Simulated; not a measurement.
# Quasi-harmonic thermodynamics of YC (hypothetical, Fm-3m), part 4 of 4

How much does YC (hypothetical) expand with temperature? The crystal structure is hypothetical: it was made by swapping elements on a known structure type.

DFT PBEsol, scalar-relativistic, plane waves, PAW.

So far, principal linear expansion coefficients at 298 K (× 1e-6/K): step 5 (the quasi-harmonic study, q-mesh 2×2×2) 8.15; step 6 (q-mesh 4×4×4) 7.54.

## (8) The quasi-harmonic study, pressure 10 GPa, q-mesh 4×4×4

The study relaxes the crystal at several strains, solves the phonons on some of them and minimises the free energy at each temperature (static energy, vibrations, the electrons in a metal, and PV under a set pressure); the q-mesh sets how far the force constants reach.

input.yaml

```yaml
crystal:
  lattice:
    - [0.0, 2.4618187331, 2.4618187331]
    - [2.4618187331, 0.0, 2.4618187331]
    - [2.4618187331, 2.4618187331, 0.0]
  atoms:
    - { symbol: "Y", position: [0.0, 0.0, 0.0] }
    - { symbol: C, position: [0.5, 0.5, 0.5] }
kpoints:
  mp_grid: { grid: [16, 16, 16] }
hamiltonian:
  xc: pbesol
scf:
  occupations: { method: methfessel_paxton, width: 0.15 }
output:
  eigenvalues: true
phonons:
  method: dfpt
  qmesh: [4, 4, 4]
  temperatures: { t_max: 1200.0, t_step: 50 }
  thermal_expansion: { pressure: 10.0 }
```

The run is started by

```
dft run input.yaml --threads 4 --pin off --max-ram 8192MiB --backend cpu --events-out ev --progress --plain --runs-dir out
```

Numbers of over 12 decimals in the logs are rounded to 6 here.

The program printed:

```text
The last accepted step is kept in <dir> (removed where the run ends without a failure and the disk answers)
Engine: dft, aarch64-unknown-linux-gnu
Pseudopotentials: kind: paw
Pseudopotential: Y, paw, valence charge 11, recommended cutoff 420 eV (normal), Y.paw
Pseudopotential: C, paw, valence charge 4, recommended cutoff 420 eV (normal), C.paw
Functional definition: PBEsol
  exchange = pbesol_x
  correlation = pbesol_c
Crystal: 2 atoms, lattice volume = 29.840 Å³
Basis set: ecut = 487.2 eV, 725 PW (Γ), exchange–correlation on 54×54×54 points (8 copies of the dense FFT grid, shifted against one another)
Bands: 12, of which v1, the nominal top of the filled ones, is band 8 counted from 1 (7 counted from 0)
Symmetry: 48 space group operations
Space group: Fm-3m (ITA 225), of the structure as read, at distance tolerance 3.1e-5 Å
k-points: 145 of 4096
Non-local potential: Y, projectors of the file, l = 0: 3, l = 1: 2, l = 2: 2, l = 3: 1
Non-local potential: C, projectors of the file, l = 0: 2, l = 1: 2, l = 2: 1
PAW form: soft (Blöchl's): semilocal exchange-correlation on the pseudo side does not see the compensation charge
PAW frozen core: Y, regenerated for the run's functional, and the local potential with it (the file was generated under x = pbe(κ = 0.804, μ = 0.219515), c = pbe(β = 0.066725))
PAW frozen core: C, regenerated for the run's functional, and the local potential with it (the file was generated under x = pbe(κ = 0.804, μ = 0.219515), c = pbe(β = 0.066725))
PAW one-centre angular grid: Y, 590 points (default); XC on 64 Gauss nodes
PAW one-centre angular grid: C, 110 points (default); XC on 64 Gauss nodes
Initial density: superposition of atomic densities (neutral atoms: chi_scale 0, normalization atom), corrected by the library's trained network
Initial wavefunctions: pseudopotential atomic-orbital guess
Functional: x = pbesol(κ = 0.804, μ = 0.123457), c = pbesol(β = 0.046)
SCF iter   1: F=—  HF=-4041.720187 eV  |F-HF|=—  |Δ(HF+E_count)|=         —  Δρ=7.97e-3  dr2=2.38e-2  ethr=1.77e-3  ⟨swp⟩=5.0  Hψ=8909  notcnv=0
preconditioner: auto → none  [metal: Δε(μ)=0.031 eV  Ē_g=16.629 eV  σ=0.150 eV  W_gap=0.17  n_scr=8 (ndim 8)  ℏωp=24.5 eV  f_vac=0.000  D(μ)=1.49/eV (n_scr^D=14)  sad-step TF]
SCF iter   2: F=—  HF=-4041.715956 eV  |F-HF|=—  |Δ(HF+E_count)|=   4.23e-3  S|Δr|=    0.00e0  Δρ=4.62e-3  dr2=8.51e-3  ethr=1.58e-4  ⟨swp⟩=1.0  Hψ=2900  notcnv=0
SCF iter   3: F=—  HF=-4041.713801 eV  |F-HF|=—  |Δ(HF+E_count)|=   2.16e-3  S|Δr|=    0.00e0  Δρ=4.90e-4  dr2=4.51e-5  ethr=5.67e-5  ⟨swp⟩=2.0  Hψ=2175  notcnv=0
SCF iter   4: F=—  HF=-4041.713790 eV  |F-HF|=—  |Δ(HF+E_count)|=   1.10e-5  S|Δr|=    0.00e0  Δρ=1.18e-4  dr2=1.70e-6  ethr=3.01e-7  ⟨swp⟩=2.1  Hψ=2749  notcnv=0
[...]
Entropy (-TS):   0.000228 eV (0.114 meV/atom)
Fermi energy:    11.238247 eV
--- Per-component energies (eV) ---
  E_band       = -52.761493
  E_kinetic    = 395.259601
  E_local      = -529.460559  (includes V_loc(G=0)·N_el)
  E_nonlocal   = 78.868596
  E_hartree    = 161.461682
  E_xc         = -221.134071
  E_vxc        = -259.796955  (∫ρ·V_xc dr)
  E_paw        = -2868.142713  (= ΣΔE_a)
  E_vpaw       = -60.555552  (= ΣTr[D̂ρ^β])
  E_aug_tail   = 0.000006  (compensation charges beyond the density's cutoff)
  E_ewald      = -1058.736432
  E_core_change = 0.169873  (= ΣΔE_core)
  E_smearing   = 0.000228  (= −TS)
  E_closure    = 0.000000  (closes the sum)
  Σ components = -4041.713790   (vs F -4041.713790, Δ=0.00e0)
--- Forces (eV/Å), atoms counted from 1 ---
  atom   1  Y     -0.00000000     0.00000000    -0.00000000
  atom   2  C      0.00000000    -0.00000000    -0.00000000
  max |Σ_I F_I| component: 3.88e-30 eV/Å
--- Stress (GPa, compression-positive) ---
       10.003042       0.000000      -0.000000
       -0.000000      10.003042       0.000000
        0.000000       0.000000      10.003042
  P = ⅓ Tr σ = 10.0030 GPa (100.030 kbar)
--- Band table (eV; the first three rows and the last of 145) ---
  k-point 0: bands = [... 4 lower, 1.6314, 12.9370, 12.9370, 12.9370, 14.6965, 14.6965, 14.6965, 16.6015]
  k-point 1: bands = [... 4 lower, 1.7177, 12.5828, 12.6969, 12.6969, 14.8211, 14.8211, 14.8381, 16.8960]
  k-point 2: bands = [... 4 lower, 1.9650, 11.8095, 12.1722, 12.1722, 15.0730, 15.1282, 15.1282, 17.6418]
  k-point 144: bands = [... 4 lower, 3.1896, 10.1658, 10.6492, 10.6492, 16.1651, 16.1651, 19.6859, 20.3009]
── thermal expansion: 3 new cells, 3 in all ──
thermal expansion: relaxation of cell 2
thermal expansion: relaxation of cell 3
── thermal expansion: 2 new cells, 5 in all ──
thermal expansion: relaxation of cell 4
thermal expansion: lower-state search of cell 4
thermal expansion: electrons of cell 4
thermal expansion: phonons of cell 4
thermal expansion: relaxation of cell 5
thermal expansion: electrons of cell 1
thermal expansion: electrons of cell 2
thermal expansion: electrons of cell 3
thermal expansion: electrons of cell 5
thermal expansion: phonons of cell 5
── thermal expansion: 5 new cells, 10 in all ──
thermal expansion: relaxation of cell 6
thermal expansion: relaxation of cell 7
thermal expansion: relaxation of cell 8
thermal expansion: relaxation of cell 9
thermal expansion: relaxation of cell 10
thermal expansion: electrons of cell 6
thermal expansion: electrons of cell 7
thermal expansion: electrons of cell 8
thermal expansion: electrons of cell 9
thermal expansion: electrons of cell 10
thermal expansion: phonons of cell 6
thermal expansion: phonons of cell 7
this run last wrote the structure of step 1 to <dir>
--- Relaxed structure (1 steps of the walk, 1 accepted, 0 SCFs on fresh bases) ---
  F+E_penalty+E_count = -4041.71379013 eV   max|allowed force component| = 3.320e-30 eV/Å
  atoms:
    - { symbol: Y, position: [0.0, 0.0, 0.0] }
    - { symbol: C, position: [0.5, 0.5, 0.5] }
--- Thermal expansion: 10 cells in 3 rounds, 10 GPa ---
  no lower state was reached at cell 4; its state was not examined: fill_not_monotonic
  not told: in the phonons of cell 7: cancelled by the caller ahead of an NSCF pass
Error: SIGTERM received: cancelled by the caller ahead of an NSCF pass
[key lines of the parts left out:]
SCF converged after 7 iterations
Free energy (F): -4041.713790 eV
```

Wall time 21 min (4 threads of Arm Neoverse V2, shared host); peak memory 3.8 GiB.

The run was cut off at its time limit.

The program's message: “cancelled by the caller ahead of an NSCF pass”

## (9) What came out

```yaml
settings_of_these_figures: PBEsol, 487.2 eV, k 16×16×16, q 4×4×4
volume_expansion_coefficient_at_298_k: 22.63 1e-6/K
c_p_at_298_k: 22.69 J/mol-atom/K
entropy_at_298_k: 25 J/mol-atom/K
isothermal_bulk_modulus_at_298_k: 125.9 GPa
grueneisen_parameter_at_298_k: 1.225
volume_at_298_k: 16.07 Å³/atom
principal_linear_expansion_coefficients_at_298_k: 7.542, 7.542, 7.542 1e-6/K
```

**Reading.** Near room temperature YC (hypothetical) expands by 22.6 × 10⁻⁶/K in volume by PBEsol, with C_P = 22.7 J/(mol K) per mole of atoms and B_T = 126 GPa. C_P at room temperature is 91 % of the classical 3R an atom, so the stiffest modes are still partly frozen out. In this metal the study includes the electrons' free energy, which adds a term that grows with temperature, so the heat capacities need not level off at 3R. Changing the q-mesh moves the volume expansion at 298 K between 22.6 and 24.5 × 10⁻⁶/K, while the CPU time spans a factor of 6.2. The PAW files were made for PBE and are used here under another functional, for which the program regenerates the frozen cores.

[Logs are printed without paths, hosts, clocks, repeated set-up lines and the standing remarks that a program may print on its own settings, such as how far it seeks lower states.]

[Hosts, paths, dates, database ids (printed as entryN), source tags and the programs' standing remarks are cut or masked in the printed files.]

[A step with changed settings may run another functional than the one named; its input shows which.]
